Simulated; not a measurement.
# A BP sheet with a substitutional S in every 14 sites: bands and core levels, part 4 of 5

Aim: core-level components, unfolded bands and work function of a BP sheet with a substitutional S in every 14 sites.

DFT, r2SCAN, plane-wave PAW, default files, scalar-relativistic (the session's first sound run).

So far, work function, upper face (eV): step 3 (relaxation) 3.97. Also gap on the path (eV): step 2 (the plain sheet) 1.09.

In doubt: the core-hole state may not be the lowest (step 5), which bears on core levels.

### Step 4. Bands, DOS and potential (continued)

From the Fermi level. The planar mean, electrostatic potential by z:

z (Å), planar mean, electrostatic potential (eV) and a bar from the least value:
```
      0.0        4.0 ##############################
      0.5        4.0 ##############################
      1.0        4.0 ##############################
      1.5        4.0 ##############################
      2.0        4.0 ##############################
      2.5        4.0 ##############################
      3.0        4.0 ##############################
      3.5        4.0 ##############################
      4.0        4.0 ##############################
      4.5        3.9 ##############################
      5.0        3.8 ##############################
      5.5        3.3 #############################
      6.0        0.9 ##########################
      6.5       -8.7 ###############
      7.0      -21.0 
      7.5      -12.8 ##########
      8.0       -0.5 #########################
      8.5        2.9 #############################
      9.0        3.7 ##############################
      9.5        3.9 ##############################
     10.0        3.9 ##############################
     10.5        3.9 ##############################
     11.0        3.9 ##############################
     11.5        3.9 ##############################
     12.0        3.9 ##############################
     12.5        3.9 ##############################
     13.0        3.9 ##############################
     13.5        3.9 ##############################
     14.0        3.9 ##############################
```

The intensity has structure finer than the step of the table below, so its rows give means over 1 eV, whole bins alone (the curve runs from -19.7 to 1.43 eV). Peaks (eV: height): S K-beta -10.3: 65.9, -6.1: 99.7; S K-beta, E along x -10.3: 97.7; S K-beta, E along y -10.3: 97.6; S K-beta, E along z -6.1: 237; S L2,3 -17.7: 98.6.

Shapes are the site's partial DOS without matrix elements, which overweights lines from ligand s bands. Table of intensity by emission energy less the core level's binding energy, zero at the Fermi level; means over each step; 7 of 14 lines; values in % of the unpolarised maximum:

```csv
emission energy less the core level's binding energy (eV),S K-beta,"S K-beta, E along x","S K-beta, E along y","S K-beta, E along z","S L2,3",B K,"B K, E along x"
-19,0.403,0.455,0.455,0.298,0.558,0.152,0.216
-18,0.595,0.618,0.618,0.548,50.6,7.39,11.0
-17,0.794,0.946,0.946,0.488,14.0,2.20,3.26
-16,1.75,2.40,2.40,0.458,0.535,1.11,1.65
-15,5.09,7.36,7.36,0.548,2.18,11.2,16.8
-14,8.49,12.4,12.4,0.687,2.40,23.9,35.8
-13,7.30,10.5,10.5,0.885,1.24,34.8,52.2
-12,6.47,9.12,9.11,1.18,0.197,10.1,15.1
-11,30.4,44.8,44.8,1.69,0.132,4.84,7.18
-10,57.4,84.8,84.8,2.66,0.614,16.2,24.2
-9,31.7,45.2,45.2,4.79,0.972,15.5,23.0
-8,34.2,45.7,45.7,11.3,1.09,28.5,42.5
-7,50.8,45.7,45.7,61.0,0.767,42.9,61.1
-6,85.4,30.8,30.8,195,0.833,70.8,82.6
-5,42.0,18.3,18.3,89.3,0.533,87.5,92.0
-4,26.6,10.8,10.8,58.1,0.255,70.1,57.9
-3,18.0,4.46,4.46,45.2,0.130,43.9,11.2
-2,7.16,1.44,1.44,18.6,0.0510,18.1,0.598
-1,3.81,0.863,0.863,9.67,0.0345,7.08,0.285
0,3.84,0.626,0.627,10.1,0.0892,15.2,0.272
```

The broadened DOS, unweighted empty DOS by E, zero at the Fermi level; read off at these points:

E (eV), broadened DOS, unweighted empty DOS (states/eV/cell) and a bar:
```
    -0.93       0.00 
    -0.82       0.00 
    -0.72       0.00 
    -0.53       0.02 
    -0.42       0.07 
    -0.33       0.21 #
    -0.23       0.50 ##
    -0.12       1.00 ####
    -0.03       1.72 #######
     0.07       2.58 ###########
     0.17       3.40 ###############
     0.28       4.03 #################
     0.38       4.35 ###################
     0.47       4.36 ###################
     0.68       3.85 #################
     0.78       3.58 ###############
     0.88       3.38 ##############
     0.97       3.29 ##############
     1.18       3.62 ################
     1.27       4.06 #################
     1.38       4.58 ####################
     1.48       5.04 ######################
     1.57       5.35 #######################
     1.77       5.62 ########################
     1.88       5.76 #########################
     1.98       5.93 #########################
     2.08       6.10 ##########################
     2.17       6.24 ###########################
     2.38       6.49 ############################
     2.48       6.68 #############################
     2.58       7.00 ##############################
```

The spectra weight each projected shell by its atomic cross section (Dirac–Hartree–Slater) and angular factor, for linear light with the analyser at 0° from the polarisation. Broadening, on top of any smearing of the DOS itself: a Gaussian of 0.35 eV and a Lorentzian of 0.1 eV plus 0 times the binding energy (full widths), Fermi edge at 20 K. Each atom is damped by exp[−depth/(λ cos θ)], θ = 75° from the normal, λ from the universal curve. Curves are cut 10 eV under the photon energy, above any shell that the free atom's threshold puts out of reach, or at the lower edge of the window: 11.2 eV at 21.2 eV, 19.7 eV at 40.8 eV, 19.7 eV at 1253.6 eV, 19.7 eV at 1486.7 eV and 19.7 eV at 9251.7 eV. Dipole terms alone, which is rough above 3 keV; no background, satellites or final-state effects.

How the area divides among the shells (%):

```csv
shell,21.2 eV,40.8 eV,1253.6 eV,1486.7 eV,9251.7 eV
S 3s,0.0,2.8,12.8,13.7,20.8
S 3p,12.5,2.0,8.5,7.6,1.4
B 2s,7.9,25.0,9.3,8.8,4.7
B 2p,60.1,47.1,0.2,0.2,0.0
P 3s,0.2,11.4,45.0,48.1,69.4
P 3p,19.3,11.8,24.3,21.6,3.7
```

States with weight above 0.08 nearest the zero at K of the zone, within the window kept, -10.0 to 3.1 eV (levels that the program groups as degenerate share a row):

```csv
E (eV),"weight, total",spin
-9.74,0.39,up
-9.58,0.47,down
-8.26,0.87,up
-8.24,0.86,down
-1.63,0.86,down
-1.59,0.83,up
-0.70,0.98,up
0.03,0.98,down
```

States with weight above 0.08 nearest the zero at Γ of the zone, within the window kept, -10.0 to 3.1 eV (levels that the program groups as degenerate share a row):

```csv
E (eV),"weight, total",spin
-3.24,0.31,down
-3.24,0.31,down
2.50,0.11,up
2.63,0.09,down
2.87,0.98,up
2.89,0.98,down
2.95,0.49,up
2.95,0.49,up
3.00,0.55,down
3.00,0.55,down
```

States with weight above 0.08 nearest the zero at M of the zone, within the window kept, -10.0 to 3.1 eV (levels that the program groups as degenerate share a row):

```csv
E (eV),"weight, total",spin
-2.20,0.42,down
-0.34,0.12,up
0.01,0.78,up
0.32,0.16,down
0.42,0.69,down
0.50,0.13,down
1.33,0.82,up
1.44,0.84,down
2.05,0.12,up
2.15,0.12,down
```

The largest force component on a free atom is 0.029 eV/Å, so the atoms are at rest for these settings too. The work function differs by 0.03 eV from that of the relaxation's coarser mesh, a measure of the mesh error. At the Fermi level the DOS is 2.54 states/eV a cell, and on the broadened curves B 2p holds 66 % of the total there.

### Step 5. Core holes

XPS shifts tell sites apart. Each chosen atom gets a core hole in a self-consistent pass of its own.

input.yaml reads:

```yaml
crystal:
  lattice:
    - [8.025, 2.7799415461, 0.0]
    - [-6.42, 5.5598830923, 0.0]
    - [0.0, 0.0, 14.6253476377]
  atoms:
    - { symbol: S_h, position: [0.9526385752, 0.1906812866, 0.4953379137], spin: 0.3 }
    - { symbol: B_h, position: [0.9058715122, 0.3813763982, 0.483240708], spin: 0.3 }
    - { symbol: B, position: [0.1901190567, 0.2374621937, 0.4832303147], spin: 0.3 }
    - { symbol: B, position: [0.0467159314, 0.8074662208, 0.4820894934] }
    - { symbol: B_h, position: [0.6193105807, 0.5240170903, 0.4808730034] }
    - { symbol: B, position: [0.4753399801, 0.0966000601, 0.4820930521] }
    - { symbol: P, position: [0.2369361248, 0.0468880843, 0.4819025301] }
    - { symbol: P, position: [0.8097284515, 0.7632466626, 0.4813489683] }
    - { symbol: P_h, position: [0.3800831891, 0.4752181262, 0.481381898] }
    - { symbol: P, position: [0.6681060429, 0.3335886181, 0.4813875945] }
    - { symbol: P, position: [0.0964333089, 0.6187676799, 0.4819114365] }
    - { symbol: B, position: [0.7619402437, 0.9532225755, 0.4831572997], spin: 0.3 }
    - { symbol: B, position: [0.3358582525, 0.6679795572, 0.4821059902] }
    - { symbol: P_h, position: [0.5245515946, 0.9063879647, 0.4818664774] }
magnetization:
  spin_polarized: true
kpoints:
  mp_grid: { grid: [6, 6, 1] }
scf:
  occupations: { method: fermi_dirac, width: 0.03 }
  n_extra_bands: 12
hamiltonian:
  xc: r2scan
  pseudopotentials: { kind: paw }
output:
  forces: true
  write_potential: true
  volumetric_format: []
  core_levels:
    shells: { S_h: "2p", P_h: "2p", B_h: "1s" }
    counted_from: fermi_level
efield:
  axis: 3
  dipole_correction: true
```

Started as:

```sh
> dft run input.yaml --threads 8 --pin off --max-ram 12288MiB --backend cpu --events-out ev --progress --plain --runs-dir out
```

Numbers of over 12 decimals in the logs are rounded to 6 here.

The program printed:

```text
[...]
Crystal: 14 atoms, lattice volume = 913.577 Å³
Basis set: ecut = 500 eV, 23189 PW (Γ), exchange–correlation on 256×256×432 points (64 copies of the dense FFT grid, shifted against one another)
Bands: 41, of which v1, the nominal top of the filled ones, is band 29 counted from 1 (28 counted from 0)
Symmetry: 1 space group operations
k-points: 20 of 36 (time reversal used)
[...]
Starting moments: Σ|m| = 1.2 μB on 4 of 14 sites
[...]
SCF iter   1: F=—  HF=-6559.942837 eV  |F-HF|=—  |Δ(HF+E_count)|=         —  Δρ=1.81e-2 (↑1.76e-2 ↓1.81e-2)  dr2=1.33e1  dr2_τ=3.43e-1  dr2_m=4.71e-2  M=0.194 μB ∫|m|=0.444 μB  β_m=0.30  ethr=3.10e-3  p=0.000 e·Å  D=5.92e-9 V/Å  ΔV_dip=-0.00 eV  dr2_dipole=5.97e-4  V_vac-E_F(+/−)=5.93/5.93 eV  ⟨swp⟩=10.5  Hψ=10469  notcnv=0  defer=8
[...]
SCF iter  27: F=-6556.573095 eV  HF=-6556.573095 eV  |F-HF|=1.01e-9  |Δ(HF+E_count)|=   1.34e-8  Δρ=1.57e-7 (↑1.57e-7 ↓1.37e-7)  dr2=5.80e-10  dr2_τ=4.17e-12  dr2_m=3.14e-11  M=0.970 μB ∫|m|=1.554 μB  ethr=5.56e-12  p=0.009 e·Å  D=1.80e-3 V/Å  ΔV_dip=-0.03 eV  dr2_dipole=4.19e-15  V_vac-E_F(+/−)=3.94/3.96 eV  ⟨swp⟩=7.8  Hψ=11561  notcnv=0
SCF 1 converged in 27 iterations: F = -6556.573095 eV  dr2 = 5.80e-10
[...]
── core hole 1/5: 2p of S_h 0 ──
── 2p of S_h 0: 166.962 eV over the cell without the hole, in 12 iterations ──
── core hole 2/5: 1s of B_h 1 ──
── 1s of B_h 1: 188.964 eV over the cell without the hole, in 29 iterations ──
── core hole 3/5: 1s of B_h 4 ──
── 1s of B_h 4: 188.626 eV over the cell without the hole, in 12 iterations ──
── core hole 4/5: 2p of P_h 8 ──
── 2p of P_h 8: 132.034 eV over the cell without the hole, in 12 iterations ──
── core hole 5/5: 2p of P_h 13 ──
── 2p of P_h 13: 132.032 eV over the cell without the hole, in 13 iterations ──
SCF converged after 27 iterations
Magnetization: 0.9702 μB (28.9851 up, 28.0149 down)
Absolute magnetization: 1.5555 μB (∫|ρ↑−ρ↓|, with the PAW one-centre terms)
[...]
Per-site moments (μB) at R_I (Å): [(0.00844819, 0.766768), (0.082553, 0.763013), (0.082584, 0.763027), (0.067025, 0.763211), (0.038619, 0.767031), (0.066995, 0.763176), (-0.020198, 0.763027), (-0.017115, 0.763229), (-0.017118, 0.763200), (-0.017110, 0.763238), (-0.020201, 0.763013), (0.082596, 0.762995), (0.067018, 0.763189), (-0.020201, 0.762995)]
Free energy (F): -6556.573095 eV
[...]
Internal energy: -6556.562802 eV  (E = F + TS)
E sigma→0 (E₀):  -6556.567949 eV
Entropy (-TS):   -0.010292 eV (-0.735 meV/atom)
Fermi energy:    -1.385932 eV
Dipole field:    D = 0.001801 V/Å  (p = 0.009094 e·Å, saw-weighted, corrected)
Work function:   Φ+ = 3.9360 eV   Φ− = 3.9624 eV
[...]
--- Forces (eV/Å), atoms counted from 1 ---
  atom   1  S_h     0.00095352    -0.00056627     0.00658638
  atom   2  B_h    -0.01791494     0.01029977    -0.00167436
  atom   3  B       0.01668410     0.00835529    -0.00112172
  atom   4  B      -0.02267027     0.00829838     0.00148199
  atom   5  B_h    -0.00048302     0.00009723     0.00318930
  atom   6  B       0.01910186     0.01644031     0.00133405
  atom   7  P      -0.00252396    -0.02907673    -0.00223896
  atom   8  P       0.01683510     0.00134683    -0.00203962
  atom   9  P_h    -0.00883105     0.01371817    -0.00171337
  atom  10  P      -0.00647283    -0.01459854    -0.00180643
  atom  11  P       0.02510864     0.01325284    -0.00200301
  atom  12  B       0.00091360    -0.01919224     0.00156549
  atom  13  B       0.00405635    -0.02409151     0.00056111
  atom  14  P_h    -0.02476356     0.01576635    -0.00212314
  max |Σ_I F_I| component: 4.99e-5 eV/Å
--- Band table (eV; the first three rows and the last of 40) ---
  k-point 0 ↑: bands = [... 25 lower, -4.7282, -4.7279, -4.7221, -0.8252, 0.1484, 0.1487, 0.3841, 0.3842, ... 8 higher]
  k-point 1 ↑: bands = [... 25 lower, -4.7098, -4.4378, -4.1291, -1.1881, -0.4897, -0.2914, 0.4077, 0.5856, ... 8 higher]
  k-point 2 ↑: bands = [... 25 lower, -4.4425, -4.0092, -3.5690, -1.6710, -1.1137, -0.8926, 0.1038, 0.4620, ... 8 higher]
  k-point 19 ↓: bands = [... 25 lower, -4.1903, -3.5881, -3.3239, -1.0709, -0.9686, -0.8899, 0.0576, 0.7589, ... 8 higher]
--- Core levels from the Fermi level (as output.core_levels.counted_from types it; a hole's nearest image at 8.5 Å) ---
  atom         alike  shell      binding/eV   shift/eV difference/eV images/eV   SCF
  S_h 0            1     2p         166.962     +0.000       166.962         –    12
  B_h 1            1     1s         188.964     +0.000       188.964         –    29
  B_h 4            1     1s         188.626     -0.338       188.626         –    12
  P_h 8            1     2p         132.034     +0.000       132.034         –    12
  P_h 13           1     2p         132.032     -0.001       132.032         –    13
  the dataset of S_h with a 2p hole: scattering error 0.001 eV (0.001 eV in the local channel); free atom: scalar-relativistic, large and small components
  the two lines of S_h's 2p: 2p1/2 +0.804 eV and 2p3/2 -0.402 eV off its levels, 1 : 2 in strength
  the dataset of B_h with a 1s hole: scattering error 0.000 eV (0.000 eV in the local channel); free atom: scalar-relativistic, large and small components
  the dataset of P_h with a 2p hole: scattering error 0.002 eV (0.000 eV in the local channel); free atom: scalar-relativistic, large and small components
  the two lines of P_h's 2p: 2p1/2 +0.581 eV and 2p3/2 -0.291 eV off its levels, 1 : 2 in strength
  B_h 1 1s: seeded_moment_not_kept, stability_check_not_made
  B_h 4 1s: stability_check_not_made
  P_h 8 2p: stability_check_not_made
  P_h 13 2p: stability_check_not_made
```

Run time: 22 min. Hardware: 8 threads of Arm Neoverse V2, shared host; peak memory 5.1 GiB; 2.8 h of CPU time.

Each level is the free energy with the hole less that without it. The electron goes to the Fermi level, so the difference is a binding energy from E_F. The hole's nearest image is 8.5 Å away.

```csv
atom,region,shell,level (eV),shift (eV),"potential at nucleus, shift (V)",j lines (eV),doubts
S1,centre,2p,166.96,-,+0.00,167.77 / 166.56,-
B2,centre,1s,188.96,+0.34,+0.60,-,"seeded moment not kept, stability check not made"
B5,far,1s,188.63,+0.00,+0.00,-,stability check not made
P9,next shell,2p,132.03,+0.00,+0.01,132.62 / 131.74,stability check not made
P14,next shell,2p,132.03,+0.00,+0.00,132.61 / 131.74,stability check not made
```

Levels of p, d and f shells are means over their two j lines, weighted by degeneracy; the splitting comes from the atom's own solve. Shifts count from the last listed atom of each element. A higher potential at the nucleus binds core electrons more tightly, so that column is a rough initial-state shift.

The B 1s lines of the listed atoms alone (other atoms of the cell aren't counted), as Gaussians 0.3 eV wide, no depth weighting. The intensity by B 1s level; read off at these points:

```csv
B 1s level (eV),intensity (%)
188.00,5.8e-4
188.10,0.0198
188.20,0.366
188.30,3.70
188.40,20.2
188.50,59.7
188.60,96.4
188.63,99.8
188.70,93.0
188.80,80.3
188.90,94.9
188.96,99.8
189.00,94.2
189.10,54.8
189.20,17.5
189.30,3.01
189.40,0.279
189.50,0.0139
189.60,3.8e-4
```

The P 2p lines of the listed atoms alone (other atoms of the cell aren't counted), as Gaussians 0.3 eV wide, no depth weighting. The intensity by P 2p level; read off at these points:

P 2p level (eV), intensity (%) and a bar:
```
   131.10          0 
   131.20          0 
   131.30          0 
   131.40          3 #
   131.50         16 #####
   131.60         54 ################
   131.70         95 ############################
   131.75        100 ##############################
   131.80         90 ###########################
   131.90         47 ##############
   132.00         13 ####
   132.10          2 #
   132.20          0 
   132.30          2 #
   132.40         12 ####
   132.50         33 ##########
   132.60         50 ###############
   132.70         40 ############
   132.80         17 #####
   132.90          4 #
   133.00          1 
   133.10          0 
   133.20          0
```

The cell carries a net spin moment of 0.97 μB and an absolute one of 1.56 μB.

(Part 4 of 5 ends here.)

[Logs are printed without paths, hosts, clocks, repeated set-up lines and the standing remarks that a program may print on its own settings, such as how far it seeks lower states.]

[Hosts, paths, dates, database ids (printed as entryN), source tags and the programs' standing remarks are cut or masked in the printed files.]

[Maps of the electrostatic potential energy from the program leave out the sawtooth potential of an applied field or a dipole correction, so their vacuum need not be flat; work functions include it.]
